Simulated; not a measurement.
# GaN/AlN: band offsets and transmission through a thin layer, part 2 of 5

Wanted: offsets, T(E) and decay with thickness for GaN/AlN. The lead is GaN zinc blende(111) and the layer set into it AlN zinc blende(111), on a common net of side 3.217 Å (+0.0 % and +3.4 % against typed lattice constants near PBE's). Layer spacings come from each crystal relaxed along the normal on that net, and the joins take bond lengths estimated from both crystals. The first steps treat the bulk crystals alone. A measured valence offset exists (0.60 eV, GaN higher) and is compared at the end.

PBE DFT, plane waves, PAW files (the session's first sound run).

So far. Step 3 (Band edges, strain -0.0001, crystal GaN zinc …): The searched edges give 1.54 eV, as on the mesh.

## 4. Relaxing along the normal, strain 0.034, crystal AlN zinc blende(111)

System of this step: AlN. It takes space group R3m (No. 160, trigonal). Conventional cell: a = 3.217 Å, b = 3.217 Å, c = 7.440 Å, α = 90.00°, β = 90.00°, γ = 120.00°. Nearest to Al lie 4 N at 1.86 to 1.96 Å. N has 4 Al at 1.86 to 1.96 Å nearest. Farther neighbours and most contacts between anions are not listed.

The crystal is held to the common net and relaxed along the normal.

Input file input.yaml:

```yaml
crystal:
  lattice:
    - [3.217, 0.0, 0.0]
    - [-1.6085, 2.786003724, 0.0]
    - [0.0, 0.0, 7.4397340888]
  atoms:
    - { symbol: Al, position: [0.0, 0.0, 0.0] }
    - { symbol: "N", position: [0.0, 0.0, 0.25] }
    - { symbol: Al, position: [0.3333333333, 0.6666666667, 0.3333333333] }
    - { symbol: "N", position: [0.3333333333, 0.6666666667, 0.5833333333] }
    - { symbol: Al, position: [0.6666666667, 0.3333333333, 0.6666666667] }
    - { symbol: "N", position: [0.6666666667, 0.3333333333, 0.9166666667] }
kpoints:
  mp_grid: { grid: [8, 8, 4] }
scf:
  occupations: { method: fixed }
  max_iter: 120
hamiltonian:
  xc: pbe
output: {}
relax:
  f_tol: 0.01
  max_steps: 40
  cell: { fix: [a, b, angles] }
```

On the command line:

```
$ dft run input.yaml --threads 4 --pin off --max-ram 16384MiB --backend cpu --events-out ev --progress --plain --runs-dir out
```

Numbers of over 12 decimals in the logs are rounded to 6 here.

Log:

```text
[...]
Crystal: 6 atoms, lattice volume = 66.679 Å³
Basis set: ecut = 420 eV, 1345 PW (Γ), exchange–correlation on 48×48×100 points (8 copies of the dense FFT grid, shifted against one another)
Bands: 18, of which v1, the nominal top of the filled ones, is band 12 counted from 1 (11 counted from 0)
Symmetry: 18 space group operations
[...]
k-points: 35 of 256 (time reversal used)
[...]
SCF iter   1: F=—  HF=-2772.391979 eV  |F-HF|=—  |Δ(HF+E_count)|=         —  Δρ=8.65e-4  dr2=2.32e-4  ethr=1.77e-3  ⟨swp⟩=4.8  Hψ=3001  notcnv=0  defer=130
[...]
SCF iter   6: F=-2772.392515 eV  HF=-2772.392515 eV  |F-HF|=2.09e-10  |Δ(HF+E_count)|=   6.13e-8  Δρ=7.13e-7  dr2=1.19e-10  ethr=8.76e-11  ⟨swp⟩=1.8  Hψ=1736  notcnv=0
SCF 1 converged in 6 iterations: F = -2772.392515 eV  dr2 = 1.19e-10
[...]
relax step   1: F+E_penalty+E_count = -2772.39251549 eV  Δ(F+E_penalty+E_count) = +0.000e0 eV  max|allowed force component| = 5.496e-1 eV/Å  Δτ_max = 0.0000 Å  P = -6.407 GPa  Ω = 66.679 Å³  fix = [a, b, alpha, beta, gamma]  reactions: a -13.979, b -13.979 GPa  (6 SCF iters, dr2 threshold 1.00e-7 eV, accepted)
Crystal: 6 atoms, lattice volume = 67.229 Å³
[...]
SCF iter   5: F=-2772.415865 eV  HF=-2772.415865 eV  |F-HF|=2.44e-8  |Δ(HF+E_count)|=   3.84e-7  Δρ=1.07e-5  dr2=3.94e-8  ethr=2.50e-9  ⟨swp⟩=4.0  Hψ=1922  notcnv=0
SCF 2 converged in 5 iterations: F = -2772.415865 eV  dr2 = 3.94e-8
relax step   2: F+E_penalty+E_count = -2772.41586489 eV  Δ(F+E_penalty+E_count) = -2.335e-2 eV  max|allowed force component| = 4.010e-1 eV/Å  Δτ_max = 0.0009 Å  P = -8.037 GPa  Ω = 67.229 Å³  energy of the carried Pulay correction = -1.588e-3 eV  fix = [a, b, alpha, beta, gamma]  reactions: a -14.246, b -14.246 GPa  (5 SCF iters, dr2 threshold 6.00e-7 eV, accepted)
Crystal: 6 atoms, lattice volume = 67.623 Å³
[...]
SCF iter   5: F=-2772.431912 eV  HF=-2772.431912 eV  |F-HF|=8.66e-9  |Δ(HF+E_count)|=   1.19e-8  Δρ=6.56e-6  dr2=1.83e-8  ethr=2.50e-9  ⟨swp⟩=4.0  Hψ=1920  notcnv=0
SCF 3 converged in 5 iterations: F = -2772.431912 eV  dr2 = 1.83e-8
[...]
relax step   3: F+E_penalty+E_count = -2772.43191219 eV  Δ(F+E_penalty+E_count) = -1.605e-2 eV  max|allowed force component| = 1.165e-1 eV/Å  Δτ_max = 0.0074 Å  P = -9.333 GPa  Ω = 67.623 Å³  energy of the carried Pulay correction = -2.716e-3 eV  fix = [a, b, alpha, beta, gamma]  reactions: a -14.167, b -14.167 GPa  (5 SCF iters, dr2 threshold 6.00e-7 eV, accepted)
[...]
relax step   4: F+E_penalty+E_count = -2772.43367480 eV  Δ(F+E_penalty+E_count) = -1.763e-3 eV  max|allowed force component| = 1.280e-3 eV/Å  Δτ_max = 0.0047 Å  P = -9.305 GPa  Ω = 67.568 Å³  energy of the carried Pulay correction = -2.560e-3 eV  fix = [a, b, alpha, beta, gamma]  reactions: a -13.954, b -13.954 GPa  (5 SCF iters, dr2 threshold 6.00e-7 eV, accepted)
[...]
relax step   5: F+E_penalty+E_count = -2772.43668285 eV  Δ(F+E_penalty+E_count) = -3.008e-3 eV  max|allowed force component| = 1.316e-3 eV/Å  Δτ_max = 0.0000 Å  P = -9.230 GPa  Ω = 67.568 Å³  fix = [a, b, alpha, beta, gamma]  reactions: a -13.916, b -13.916 GPa  stress off target by 1.43e-1 GPa on what of the cell is left free  SCF on the basis re-selected at this cell (its energy is not comparable with the rows above)  (6 SCF iters)
[...]
relax step   6: F+E_penalty+E_count = -2772.43662341 eV  Δ(F+E_penalty+E_count) = +5.944e-5 eV  max|allowed force component| = 5.039e-5 eV/Å  Δτ_max = 0.0001 Å  P = -9.287 GPa  Ω = 67.592 Å³  energy of the carried Pulay correction = -6.986e-5 eV  fix = [a, b, alpha, beta, gamma]  reactions: a -13.931, b -13.931 GPa  (4 SCF iters, dr2 threshold 5.12e-8 eV, accepted)
[...]
SCF iter   5: F=-2772.436709 eV  HF=-2772.436709 eV  |F-HF|=9.09e-13  |Δ(HF+E_count)|=  1.83e-10  Δρ=6.54e-8  dr2=1.38e-12  ethr=1.00e-12  ⟨swp⟩=2.9  Hψ=2250  notcnv=0
SCF 7 converged in 5 iterations: F = -2772.436709 eV  dr2 = 1.38e-12
relax step   7: F+E_penalty+E_count = -2772.43670885 eV  Δ(F+E_penalty+E_count) = -8.544e-5 eV  max|allowed force component| = 8.859e-5 eV/Å  Δτ_max = 0.0000 Å  P = -9.286 GPa  Ω = 67.592 Å³  fix = [a, b, alpha, beta, gamma]  reactions: a -13.931, b -13.931 GPa  stress off target by 4.73e-3 GPa on what of the cell is left free  SCF on the basis re-selected at this cell (its energy is not comparable with the rows above)  (5 SCF iters)
[...]
SCF converged after 5 iterations
Free energy (F): -2772.436709 eV
[...]
Internal energy: -2772.436709 eV  (E = F + TS)
E sigma→0 (E₀):  -2772.436709 eV
Fermi energy:    6.385963 eV
[...]
--- Forces (eV/Å), atoms counted from 1 ---
  atom   1  Al     0.00000000    -0.00000000     0.00009477
  atom   2  N     -0.00000000     0.00000000    -0.00008241
  atom   3  Al     0.00000000    -0.00000000     0.00009477
  atom   4  N     -0.00000000     0.00000000    -0.00008241
  atom   5  Al     0.00000000    -0.00000000     0.00009477
  atom   6  N     -0.00000000     0.00000000    -0.00008241
  max |Σ_I F_I| component: 3.71e-5 eV/Å
--- Stress (GPa, compression-positive) ---
      -13.931253      -0.000000      -0.000000
        0.000000     -13.931253       0.000000
       -0.000000       0.000000       0.004728
  P = ⅓ Tr σ = -9.2859 GPa (-92.859 kbar)
--- Relaxed structure (5 steps of the walk, 5 accepted, 2 SCFs on fresh bases) ---
[...]
cell:  # Å, volume = 67.5918 Å³
    - [3.217000, 0, 0]
    - [-1.608500, 2.786004, 0]
    - [0, 0, 7.541557]
  atoms:
    - { symbol: Al, position: [-5.135855014577781e-19, 0, -0.00173231] }
    - { symbol: N, position: [5.135855014577782e-19, 0, 0.251732] }
    - { symbol: Al, position: [0.333333, 0.666667, 0.331601] }
    - { symbol: N, position: [0.333333, 0.666667, 0.585066] }
    - { symbol: Al, position: [0.666667, 0.333333, 0.664934] }
    - { symbol: N, position: [0.666667, 0.333333, 0.918399] }
```

Wall time 4.5 s (4 threads of AMD EPYC 9R14 (Zen 4), shared host); peak memory 0.47 GiB.

Relaxation path:

```csv
step,energy less that of the first step (eV),largest force component (eV/Å),pressure (GPa),volume (Å³)
1,0.0000,0.5496,-6.41,66.68
2,-0.0233,0.4010,-8.04,67.23
3,-0.0394,0.1165,-9.33,67.62
4,-0.0412,0.0013,-9.30,67.57
5*,-0.0442,0.0013,-9.23,67.57
6,-0.0441,0.0001,-9.29,67.59
7*,-0.0442,0.0001,-9.29,67.59
```

Relaxation steps marked * repeat the geometry before them on a plane-wave basis chosen anew for their cell, so energy and pressure can jump there.

The run keeps the 18 symmetry operations that it works with, so distortions that break them were not tested.

| conventional cell, symmetrised | before | after | change |
| --- | --- | --- | --- |
| a (Å) | 3.217 | 3.217 | +0.0 % |
| b (Å) | 3.217 | 3.217 | +0.0 % |
| c (Å) | 7.440 | 7.542 | +1.4 % |
| volume (Å³/atom) | 11.11 | 11.27 | +1.4 % |

The atoms that moved most (Å, as changes of fractional coordinates times the final cell):

```csv
atom,dx,dy,dz,length
Al1,0.000,0.000,-0.013,0.013
N6,0.000,0.000,0.013,0.013
Al3,0.000,0.000,-0.013,0.013
N4,0.000,0.000,0.013,0.013
N2,0.000,0.000,0.013,0.013
Al5,0.000,0.000,-0.013,0.013
```

Final coordinates:

```xyz
6
Lattice="3.2170 0.0000 0.0000 -1.6085 2.7860 0.0000 0.0000 0.0000 7.5416" Properties=species:S:1:pos:R:3 pbc="T T T"
Al    0.0000    0.0000   -0.0131
N     0.0000    0.0000    1.8985
Al    0.0000    1.8573    2.5008
N     0.0000    1.8573    4.4123
Al    1.6085    0.9287    5.0146
N     1.6085    0.9287    6.9262
```

This step gave:

- free energy: -2772.4367 eV
- Fermi energy: 6.386 eV
- pressure: -9.286 GPa

The relaxation ends with a largest force component of 8.9e-5 eV/Å.

## 5. The bulk crystal and its band edges, strain 0.034, crystal AlN zinc blende(111)

The band edges of the next crystal.

Input file input.yaml:

```yaml
crystal:
  lattice:
    - [3.217, 0.0, 0.0]
    - [-1.6085, 2.786003724, 0.0]
    - [0.0, 0.0, 7.541557078]
  atoms:
    - { symbol: Al, position: [0.0, 0.0, -0.0017323148] }
    - { symbol: "N", position: [0.0, 0.0, 0.2517323148] }
    - { symbol: Al, position: [0.3333333333, 0.6666666667, 0.3316010186] }
    - { symbol: "N", position: [0.3333333333, 0.6666666667, 0.5850656481] }
    - { symbol: Al, position: [0.6666666667, 0.3333333333, 0.6649343519] }
    - { symbol: "N", position: [0.6666666667, 0.3333333333, 0.9183989814] }
kpoints:
  mp_grid: { grid: [12, 12, 4] }
  band_path: { path: [VBM, CBM], npoints: 24 }
scf:
  occupations: { method: fixed }
  max_iter: 120
hamiltonian:
  xc: pbe
output:
  eigenvalues: true
checkpoint:
  write: AlN.run
  compress: false
  write_wavefunctions: false
```

Log:

```text
[...]
Crystal: 6 atoms, lattice volume = 67.592 Å³
Basis set: ecut = 420 eV, 1345 PW (Γ)
Bands: 18, of which v1, the nominal top of the filled ones, is band 12 counted from 1 (11 counted from 0)
Symmetry: 18 space group operations
[...]
k-points: 69 of 576 (time reversal used)
[...]
SCF iter   1: F=—  HF=-2772.436736 eV  |F-HF|=—  |Δ(HF+E_count)|=         —  Δρ=7.84e-4  dr2=1.82e-4  ethr=1.77e-3  ⟨swp⟩=4.9  Hψ=5912  notcnv=0  defer=257
[...]
SCF iter   6: F=-2772.437301 eV  HF=-2772.437301 eV  |F-HF|=4.78e-10  |Δ(HF+E_count)|=   4.23e-8  Δρ=8.03e-7  dr2=1.75e-10  ethr=9.14e-11  ⟨swp⟩=6.2  Hψ=5950  notcnv=0
SCF 1 converged in 6 iterations: F = -2772.437301 eV  dr2 = 1.75e-10
[...]
SCF converged after 6 iterations
Free energy (F): -2772.437301 eV
[...]
Internal energy: -2772.437301 eV  (E = F + TS)
E sigma→0 (E₀):  -2772.437301 eV
Fermi energy:    6.385935 eV
[...]
--- Band table (eV; the first three rows and the last of 69) ---
  k-point 0: bands = [... 8 lower, 5.6535, 6.0867, 6.0867, 6.3859, 9.6488, 12.2576, 12.2576, 16.1256, ... 2 higher]
  k-point 1: bands = [... 8 lower, 5.7870, 5.7921, 6.0434, 6.0434, 10.1419, 11.7913, 12.4744, 15.6849, ... 2 higher]
  k-point 2: bands = [... 8 lower, 5.9309, 5.9309, 5.9309, 5.9309, 11.0344, 11.0344, 12.5344, 15.5285, ... 2 higher]
  k-point 68: bands = [... 8 lower, 3.4699, 4.7062, 4.7062, 4.7062, 12.5173, 12.5173, 12.5173, 15.8585, ... 2 higher]
```

Run time: 2.9 s. Hardware: 4 threads; peak memory 0.45 GiB.

Numbers from this step:

- free energy: -2772.4373 eV
- gap on the k-mesh: 3.046 eV
- gap on path: 3.046 eV, by band count; negative where bands overlap
- edge places on path: 0, 1.128 1/A along the path

Electronic bands along the path, in eV, zero at the Fermi level (highest filled level under fixed occupations); v1 is the highest filled band, c1 the lowest empty one:

| point | v4 | v3 | v2 | v1 | c1 | c2 | c3 | c4 |
| --- | --- | --- | --- | --- | --- | --- | --- | --- |
| VBM | -0.73 | -0.30 | -0.30 | 0.00 | 3.26 | 5.87 | 5.87 | 9.74 |
| halfway | -1.57 | -0.81 | -0.71 | -0.39 | 5.04 | 5.56 | 7.18 | 8.13 |
| CBM | -1.62 | -1.62 | -1.09 | -1.09 | 3.05 | 6.57 | 6.57 | 7.97 |

The searched edges give 3.05 eV, as on the mesh.

## 6. T(E) of the stack, stack GaN 14 / AlN 2, barrier thickness 2.54 Å

This step: PBE DFT, plane waves, PAW files; ballistic transmission by layer matching, the first crystal as both leads.

System of this step: GaN (14) / AlN (2). The cell holds 16 atoms: 8 N, 7 Ga and 1 Al. Its edges and angles: a = 3.217 Å, b = 3.217 Å, c = 20.979 Å, α = 85.6°, β = 94.4°, γ = 120.0°. Regions: 0: GaN, 14 atoms (7 N and 7 Ga); 1: AlN, 2 atoms (1 N and 1 Al). The structure's axis is c.

The layer is set into the first crystal, whose middle serves as both leads. T(E) is solved over a window about the lead's gap, at the wavevectors (0, 0).

Input file input.yaml:

```yaml
crystal:
  lattice:
    - [3.217, 0.0, 0.0]
    - [-1.6085, 2.786003724, 0.0]
    - [-1.6085, 0.928667908, 20.8962904422]
  atoms:
    - { symbol: "N", position: [0.0, 0.0, 0.0] }
    - { symbol: Ga, position: [0.3438001048, 0.6561998952, 0.0314003143] }
    - { symbol: "N", position: [0.3752237443, 0.6247762557, 0.1256712329] }
    - { symbol: Ga, position: [0.7190238491, 0.2809761509, 0.1570715472] }
    - { symbol: "N", position: [0.7504474886, 0.2495525114, 0.2513424658] }
    - { symbol: Ga, position: [0.0942475934, -0.0942475934, 0.2827427802] }
    - { symbol: "N", position: [0.1256712329, -0.1256712329, 0.3770136988] }
    - { symbol: Ga, position: [0.4694713377, 0.5305286623, 0.4084140131] }
    - { symbol: "N", position: [0.5008949772, 0.4991050228, 0.5026849317] }
    - { symbol: Ga, position: [0.844695082, 0.155304918, 0.534085246] }
    - { symbol: "N", position: [0.8761187215, 0.1238812785, 0.6283561646] }
    - { symbol: Ga, position: [0.2199188263, -0.2199188263, 0.6597564789] }
    - { symbol: "N", position: [0.2513424658, -0.2513424658, 0.7540273975] }
    - { symbol: Ga, position: [0.5951425706, 0.4048574294, 0.7854277118] }
    - { symbol: "N", position: [0.6261802204, 0.3738197796, 0.8785406611] }
    - { symbol: Al, position: [0.9691218682, 0.0308781318, 0.9073656045] }
kpoints:
  mp_grid: { grid: [12, 12, 1] }
scf:
  occupations: { method: fixed }
  max_iter: 120
hamiltonian:
  xc: pbe
output:
  eigenvalues: true
  transmission:
    leads: [[6, 8]]
    kpoints: [[0.0, 0.0]]
    e_range: [-1.5, 3.5]
    de: 0.06
  write_potential: true
  write_density: true
  volumetric_format: npy
```

Log:

```text
Warning: crystal.symmetry: narrowed to the stabiliser of the k-point mesh — unitary ops 6 → 2; excluded 4 operations that carry a point of the 12×12×1 mesh (shift [0, 0, 0]) off the mesh (the run samples exactly the mesh kpoints.mp_grid names, as under crystal.symmetry.detect: false, and its converged state has the mesh's symmetry, not the crystal's; ε∞, the Born charges and the force constants of a linear response (`dielectric:` by the response, `phonons.method: dfpt`) are averaged over those of the crystal's operations that the state keeps within a tolerance, where `mesh_tensors`, `unaveraged_element` or `gamma_mean_max_change_ev_ang2` stands beside them; [rest of the remark cut]
[...]
Crystal: 16 atoms, lattice volume = 187.285 Å³
Basis set: ecut = 420 eV, 3729 PW (Γ)
Bands: 83, of which v1, the nominal top of the filled ones, is band 67 counted from 1 (66 counted from 0)
Symmetry: 2 space group operations
k-points: 43 of 144 (time reversal used)
[...]
SCF iter   1: F=—  HF=-30099.488759 eV  |F-HF|=—  |Δ(HF+E_count)|=         —  Δρ=8.99e-4  dr2=4.08e-3  ethr=1.77e-3  ⟨swp⟩=4.8  Hψ=11166  notcnv=0  defer=566
[...]
SCF iter   7: F=-30099.489461 eV  HF=-30099.489461 eV  |F-HF|=2.88e-9  |Δ(HF+E_count)|=   3.36e-7  Δρ=5.18e-6  dr2=4.71e-8  ethr=7.46e-11  ⟨swp⟩=12.4  Hψ=15013  notcnv=0
SCF 1 converged in 7 iterations: F = -30099.489461 eV  dr2 = 4.71e-8
[...]
transmission: 4 of 27 steps passed
transmission: 8 of 27 steps passed
[...]
transmission: 27 of 27 steps passed
SCF converged after 7 iterations
Free energy (F): -30099.489461 eV
[...]
Internal energy: -30099.489461 eV  (E = F + TS)
E sigma→0 (E₀):  -30099.489461 eV
Fermi energy:    8.944764 eV
[...]
--- Band table (eV; the first three rows and the last of 43) ---
  k-point 0: bands = [... 63 lower, 8.8174, 8.9010, 8.9448, 8.9448, 10.6194, 11.6968, 11.8232, 12.8780, ... 12 higher]
  k-point 1: bands = [... 63 lower, 8.5848, 8.7739, 8.8398, 8.8781, 11.2348, 12.0247, 12.1924, 13.1959, ... 12 higher]
  k-point 2: bands = [... 63 lower, 8.4127, 8.5496, 8.6418, 8.7151, 12.1923, 12.6096, 12.9045, 13.7230, ... 12 higher]
  k-point 42: bands = [... 63 lower, 7.6641, 7.7569, 8.0079, 8.0080, 12.1486, 12.8470, 13.0148, 13.5244, ... 12 higher]
--- Transmission ---
  basis      : 85 plane waves across, 27 finite elements along
  points     : 1, as listed
  energies   : 84 from -1.500000 to 3.480000 eV about the Fermi level, 0.060000 eV apart; the leads are filled to 0.837329 eV, and channels, transmission and decay are at 0.840000 eV
  crystal 0  : N1Ga1, at the sites [6, 8], period 2.6261 Å, over 18.38 Å; its Hamiltonian steps by up to 8.6 meV
    offset         : up to 0.0000 Å between an atom of the period and one for which it stands
    channels       : 0.000000e0 a spin
    conductance    : none, the energies end too early or step too widely for 300 K: set another output.transmission.e_range or a lower de, or, where they end at an eighth of basis.ecutwfc, a higher one
    slowest decay  : 0.1149 /Å at (0.0000, 0.0000)
  junction   : crystal 0 to crystal 0, 9.19 to 27.46 Å
    transmission   : 0.000000e0 a spin
[...]
```

The job ended after 11 s (4 threads; peak memory 0.93 GiB; 44 s of CPU time).

A gap read on the k-mesh alone can miss the band edges.

This step gave:

```
free energy                                     : -30099.4895 eV
Fermi energy                                    : 8.945 eV
gap on the k-mesh                               : 1.675 eV
potential step in the lower lead                : 8.6 meV
slowest decay in the lead, at its filling level : 0.1149 Å⁻¹
```

One spin. Transmission, mean over the listed wavevectors against energy, zero at the highest filled level on the SCF mesh:

```
energy (eV)  transmission, mean over the listed wavevectors
     -1.380                                           0.860
     -1.200                                           0.861
     -1.020                                           0.861
     -0.780                                            1.10
     -0.600                                            1.19
     -0.420                                            1.15
     -0.180                                           0.964
      0.000                                           0.548
      0.180                                               0
      0.420                                               0
      0.600                                               0
      0.780                                               0
      1.020                                               0
      1.200                                               0
      1.380                                               0
      1.620                                           0.425
      1.800                                           0.758
      1.980                                           0.832
      2.220                                           0.876
      2.400                                           0.896
      2.580                                           0.910
      2.820                                           0.924
      3.000                                           0.932
      3.180                                           0.936
      3.420                                           0.938
```

Lower lead, k parallel (0, 0); values up to 1.5 1/Å, a degenerate pair printed once or twice; energies at which all values exceed this have no row. Im kz of the slowest decaying states against energy, zero at the highest filled level on the SCF mesh:

```csv
energy (eV),decay 1 (Å⁻¹),decay 2 (Å⁻¹),decay 3 (Å⁻¹),decay 4 (Å⁻¹)
-1.380,0.557,-,-,-
-1.200,0.448,-,-,-
-1.020,0.291,-,-,-
-0.780,-,-,-,-
-0.600,-,-,-,-
-0.420,-,-,-,-
-0.180,-,-,-,-
0.000,-,-,-,-
0.180,0.0649,0.268,1.49,-
0.420,0.0977,0.415,1.46,1.50
0.600,0.110,0.486,0.486,1.44
0.780,0.115,0.540,1.42,1.47
1.020,0.111,0.596,1.39,1.46
1.200,0.101,0.629,1.37,1.44
1.380,0.0787,0.658,1.34,1.43
1.620,0.689,0.689,1.31,1.42
1.800,0.709,1.28,1.40,-
1.980,0.725,1.25,1.39,-
2.220,0.744,1.21,1.37,-
2.400,0.756,1.17,1.36,-
2.580,0.765,1.14,1.35,-
2.820,0.776,1.09,1.33,-
3.000,0.783,1.05,1.32,-
3.180,0.788,1.00,1.30,-
3.420,0.793,0.942,1.29,-
```

Lower lead, k parallel (0, 0). Table of Re kz of states that move upwards by energy, zero at the highest filled level on the SCF mesh:

```csv
energy (eV),channel 1 (Å⁻¹),channel 2 (Å⁻¹),channel 3 (Å⁻¹)
-1.380,-0.283,-,-
-1.200,-0.257,-,-
-1.020,-0.231,-,-
-0.780,-0.900,-0.900,-0.195
-0.600,-0.712,-0.712,-0.167
-0.420,-0.560,-0.560,-0.136
-0.180,-0.357,-0.357,-0.0887
0.000,-0.138,-0.138,-0.0352
0.180,-,-,-
0.420,-,-,-
0.600,-,-,-
0.780,-,-,-
1.020,-,-,-
1.200,-,-,-
1.380,-,-,-
1.620,0.0411,-,-
1.800,0.0987,-,-
1.980,0.141,-,-
2.220,0.191,-,-
2.400,0.228,-,-
2.580,0.264,-,-
2.820,0.314,-,-
3.000,0.353,-,-
3.180,0.393,-,-
3.420,0.451,-,-
```

At the listed wavevectors the lead's channels close after -0.00 eV and open again at +1.62 eV (grid energies). At +1.82 eV, 0.2 eV over the upper of these grid energies, the mean transmission is 0.77, and at -0.20 eV it is 0.98. In the worse lead the potential repeats within 8.6 meV, which the program lets pass.

[end of part 2 of 5]

[Logs are printed without paths, hosts, clocks, repeated set-up lines and the standing remarks that a program may print on its own settings, such as how far it seeks lower states.]

[Hosts, paths, dates, database ids (printed as entryN), source tags and the programs' standing remarks are cut or masked in the printed files.]
